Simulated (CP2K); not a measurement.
# NEXAFS of guanidine from linear-response TDDFT, part 3 of 3

Where do the core excitations of guanidine lie (C K and N K edges), and which settings decide that?

CP2K 2026.2; core excitations of guanidine by linear-response TDDFT with core-valence separation.

So far. Step 8 (Another functional, N K edge): Against PBEh(45%) in aug-cc-pVDZ, the leading lines move by -7.55 eV (N1, to 390.51) and -6.87 eV (N4, to 388.77); the strength of N1's goes from 0.0083 to 0.0040. The next line of N1 over the strength cut lies 0.74 eV higher, against 0.84. Step 9 (Another basis, C K edge): Against PBEh(45%) in aug-cc-pVDZ, the leading line moves by -0.07 eV, to 283.79 eV; the strength of C2's goes from 0.0750 to 0.0782.

### Step 10. Another basis, N K edge

Level of this step: core excitations by linear-response TDDFT with core-valence separation, all-electron GAPW, PBEh(45%) (CP2K).

Changed: basis from aug-cc-pVDZ to 6-31G*.

run.inp reads:

```
&GLOBAL
  PROJECT mol
  RUN_TYPE ENERGY
  PRINT_LEVEL LOW
  PREFERRED_DIAG_LIBRARY SCALAPACK
&END GLOBAL
&FORCE_EVAL
  &DFT
    BASIS_SET_FILE_NAME EMSL_BASIS_SETS
    POTENTIAL_FILE_NAME POTENTIAL
    AUTO_BASIS RI_XAS MEDIUM
    CHARGE 0
    &MGRID
      CUTOFF 300
      REL_CUTOFF 50
      NGRIDS 5
    &END MGRID
    &QS
      METHOD GAPW
    &END QS
    &POISSON
      PERIODIC NONE
      PSOLVER WAVELET
    &END POISSON
    &SCF
      SCF_GUESS ATOMIC
      EPS_SCF 1.0E-07
      MAX_SCF 60
    &END SCF
    &XC
      &XC_FUNCTIONAL
        &HYB_GGA_XC_PBEH
          _BETA 0.45
        &END HYB_GGA_XC_PBEH
      &END XC_FUNCTIONAL
      &HF
        FRACTION 0.45
        &MEMORY
          MAX_MEMORY 3600
        &END MEMORY
      &END HF
    &END XC
    &XAS_TDP
      &DONOR_STATES
        DEFINE_EXCITED BY_INDEX
        ATOM_LIST 1 4
        STATE_TYPES 1s 1s
        N_SEARCH 4
        LOCALIZE
      &END DONOR_STATES
      TAMM_DANCOFF T
      N_EXCITED 30
      GRID N 150 200
      &KERNEL
        RI_REGION 3
        &XC_FUNCTIONAL
          &HYB_GGA_XC_PBEH
            _BETA 0.45
          &END HYB_GGA_XC_PBEH
        &END XC_FUNCTIONAL
        &EXACT_EXCHANGE
          FRACTION 0.45
        &END EXACT_EXCHANGE
      &END KERNEL
    &END XAS_TDP
    &LOCALIZE
    &END LOCALIZE
  &END DFT
  &SUBSYS
    &CELL
      ABC 12 12 12
      PERIODIC NONE
    &END CELL
    &TOPOLOGY
      &CENTER_COORDINATES
      &END CENTER_COORDINATES
    &END TOPOLOGY
    &COORD
      N     0.865823    0.749901   -0.358663
      C    -0.002746   -0.242540    0.110411
      N    -1.345623    0.095110   -0.080470
      N     0.308355   -1.369340    0.655629
      H     1.830688    0.638832   -0.063921
      H     0.532677    1.704907   -0.245794
      H    -1.550065    0.540695   -0.971921
      H    -1.953120   -0.698810    0.107170
      H     1.314011   -1.418753    0.847559
    &END COORD
    &KIND N
      BASIS_SET 6-31G*
      POTENTIAL ALL
    &END KIND
    &KIND C
      BASIS_SET 6-31G*
      POTENTIAL ALL
    &END KIND
    &KIND H
      BASIS_SET 6-31G*
      POTENTIAL ALL
    &END KIND
  &END SUBSYS
&END FORCE_EVAL
```

Run with:

```sh
$ OMP_NUM_THREADS=2 cp2k.psmp -i run.inp -o run.out
```

Numbers of over 12 decimals in the logs are rounded to 6 here.

What it wrote:

```text
 [... SCF ...]
 Total energy:                                              -205.134974
 [...]
  # Start of calculations for donor state of type 1s for atom   1 of kind N
    The following localized MO(s) have been associated with the donor state(s)
    based on the overlap with the components of a minimal STO basis:
                                             Spin   MO index     overlap(sum)
                                                1          1          0.99792
[...]
Mulliken population analysis retricted to the associated MO(s) yields:
                                                  Spin  MO index     charge
                                                     1         3      0.998
    Calculations done:
    First singlet XAS excitation energy (eV):                395.650521
  !===========================================================================!
  !     End of TDDFPT driven X-rays absorption spectroscopy calculations      !
  !===========================================================================!
 ENERGY| Total FORCE_EVAL ( QS ) energy [hartree]           -205.134974
```

Elapsed: 24 s, on 2 threads of Arm Neoverse V2, shared host; peak memory 1 GiB; 37 s of CPU time.

Against PBEh(45%) in aug-cc-pVDZ, the leading line moves by +0.01 eV, to 395.65 eV. For N1 the rule picks another line of the list in the two runs, so no shift is given. The next line of N4 over the strength cut lies 2.35 eV higher, against 1.33.

```tsv
atom	energy (eV)	states	strength, one atom
N1 (bonded to C and 2 H)	398.86	1	0.0124
	399.34	1	0.0225
	399.71	1	0.0370
	402.27	1	0.0044
N4 (bonded to C and H)	395.65	1	0.0385
	398.00	1	0.0257
	400.08	1	0.0077
	400.89	1	0.0067
```

### Step 11. Another input, C K edge

In this try the input is made faulty on purpose, to show what that does.

run.inp reads:

```
&GLOBAL
  PROJECT mol
  RUN_TYPE ENERGY
  PRINT_LEVEL LOW
  PREFERRED_DIAG_LIBRARY SCALAPACK
&END GLOBAL
&FORCE_EVAL
  &DFT
    BASIS_SET_FILE_NAME EMSL_BASIS_SETS
    POTENTIAL_FILE_NAME POTENTIAL
    AUTO_BASIS RI_XAS MEDIUM
    CHARGE 0
    &MGRID
      CUTOFF 300
      REL_CUTOFF 50
      NGRIDS 5
    &END MGRID
    &QS
      METHOD GAPW
    &END QS
    &POISSON
      PERIODIC NONE
      PSOLVER WAVELET
    &END POISSON
    &SCF
      SCF_GUESS RESTART
      EPS_SCF 1.0E-07
      MAX_SCF 60
    &END SCF
    &XC
      &XC_FUNCTIONAL
        &HYB_GGA_XC_PBEH
          _BETA 0.45
        &END HYB_GGA_XC_PBEH
      &END XC_FUNCTIONAL
      &HF
        FRACTION 0.45
        &MEMORY
          MAX_MEMORY 3600
        &END MEMORY
      &END HF
    &END XC
    &XAS_TDP
      &DONOR_STATES
        DEFINE_EXCITED BY_INDEX
        ATOM_LIST 2
        STATE_TYPES 1s
        N_SEARCH 4
        LOCALIZE
      &END DONOR_STATES
      TAMM_DANCOFF T
      N_EXCITED 2
      GRID C 150 200
      &KERNEL
        RI_REGION 3
        &XC_FUNCTIONAL
          &HYB_GGA_XC_PBEH
            _BETA 0.45
          &END HYB_GGA_XC_PBEH
        &END XC_FUNCTIONAL
        &EXACT_EXCHANGE
          FRACTION 0.45
        &END EXACT_EXCHANGE
      &END KERNEL
    &END XAS_TDP
    &LOCALIZE
    &END LOCALIZE
  &END DFT
  &SUBSYS
    &CELL
      ABC 12 12 12
      PERIODIC NONE
    &END CELL
    &TOPOLOGY
      &CENTER_COORDINATES
      &END CENTER_COORDINATES
    &END TOPOLOGY
    &COORD
      N     0.865823    0.749901   -0.358663
      C    -0.002746   -0.242540    0.110411
      N    -1.345623    0.095110   -0.080470
      N     0.308355   -1.369340    0.655629
      H     1.830688    0.638832   -0.063921
      H     0.532677    1.704907   -0.245794
      H    -1.550065    0.540695   -0.971921
      H    -1.953120   -0.698810    0.107170
      H     1.314011   -1.418753    0.847559
    &END COORD
    &KIND N
      BASIS_SET aug-cc-pVDZ
      POTENTIAL ALL
    &END KIND
    &KIND C
      BASIS_SET aug-cc-pVDZ
      POTENTIAL ALL
    &END KIND
    &KIND H
      BASIS_SET aug-cc-pVDZ
      POTENTIAL ALL
    &END KIND
  &END SUBSYS
&END FORCE_EVAL
```

What it wrote:

```text
 [... SCF ...]
 Total energy:                                              -205.188781
 [...]
  # Start of calculations for donor state of type 1s for atom   2 of kind C
    The following localized MO(s) have been associated with the donor state(s)
    based on the overlap with the components of a minimal STO basis:
                                             Spin   MO index     overlap(sum)
                                                1          4          1.00411
    The next best overlap for spin 1 is 0.00000 for MO with index    1
    Mulliken population analysis retricted to the associated MO(s) yields:
                                                  Spin  MO index     charge
                                                     1         4      1.005
    Calculations done:
    First singlet XAS excitation energy (eV):                283.861061
  !===========================================================================!
  !     End of TDDFPT driven X-rays absorption spectroscopy calculations      !
  !===========================================================================!
 ENERGY| Total FORCE_EVAL ( QS ) energy [hartree]           -205.188781
```

Wall time 12 s (2 threads); peak memory 1.3 GiB.

The input has a fault: far too few excited states. Against PBEh(45%) in aug-cc-pVDZ, the leading lines stay where they were.

```tsv
atom	energy (eV)	states	strength, one atom
C2 (bonded to 3 N)	283.86	1	0.0750
```

### Step 12. The C K edge level by level

```tsv
level	exact exchange (%)	C2 (eV)
PBEh(45%)	45	283.86
BHandHLYP	50	285.82
PBEh(45%) + GW2X	45	290.05
```

Leading lines.

### Step 13. The N K edge level by level

```tsv
level	exact exchange (%)	N1 (eV)	N4 (eV)
PBE0	25	390.51	388.77
PBEh(45%)	45	398.06	395.64
PBEh(45%) + GW2X	45	403.64	400.75
```

Leading lines.

### Step 14. What came out

| Quantity | Value |
| --- | --- |
| C 1s ionisation energy, PBEh(45%) + GW2X | C2 294.94 eV |
| N 1s ionisation energy, PBEh(45%) + GW2X | N1 406.55 and N4 404.32 eV |
| C K edge, leading lines, PBEh(45%) + GW2X | C2 290.05 eV |
| N K edge, leading lines, PBEh(45%) + GW2X | N1 403.64 eV and N4 400.75 eV |

In words: At the C K edge the leading line of C2 moves from 283.9 eV (PBEh(45%)) to 285.8 eV (BHandHLYP); with GW2X it lies at 290.1 eV (PBEh(45%)). At the N K edge the leading line of N1 moves from 390.5 eV (PBE0) to 398.1 eV (PBEh(45%)); with GW2X it lies at 403.6 eV (PBEh(45%)). At PBEh(45%) + GW2X the leading lines run from N4 (bonded to C and H) to N1 (bonded to C and 2 H) over 2.89 eV. Lines are vertical, at one geometry, with no vibrational structure. GW2X ionisation energies and lines can be off by 1 to 2 eV either way, and a good line position may hide errors that cancel. These values hold no scalar relativity, about 0.1 eV for C 1s. Rydberg lines, and the discretised continuum above threshold, depend on the basis and the box.

[Banner, clock and machine lines of the logs are left out without a mark of their own.]

[Logs are printed without paths, hosts, clocks, repeated set-up lines and the standing remarks that a program may print on its own settings, such as how far it seeks lower states.]

[Hosts, paths, dates, database ids (printed as entryN), source tags and the programs' standing remarks are cut or masked in the printed files.]
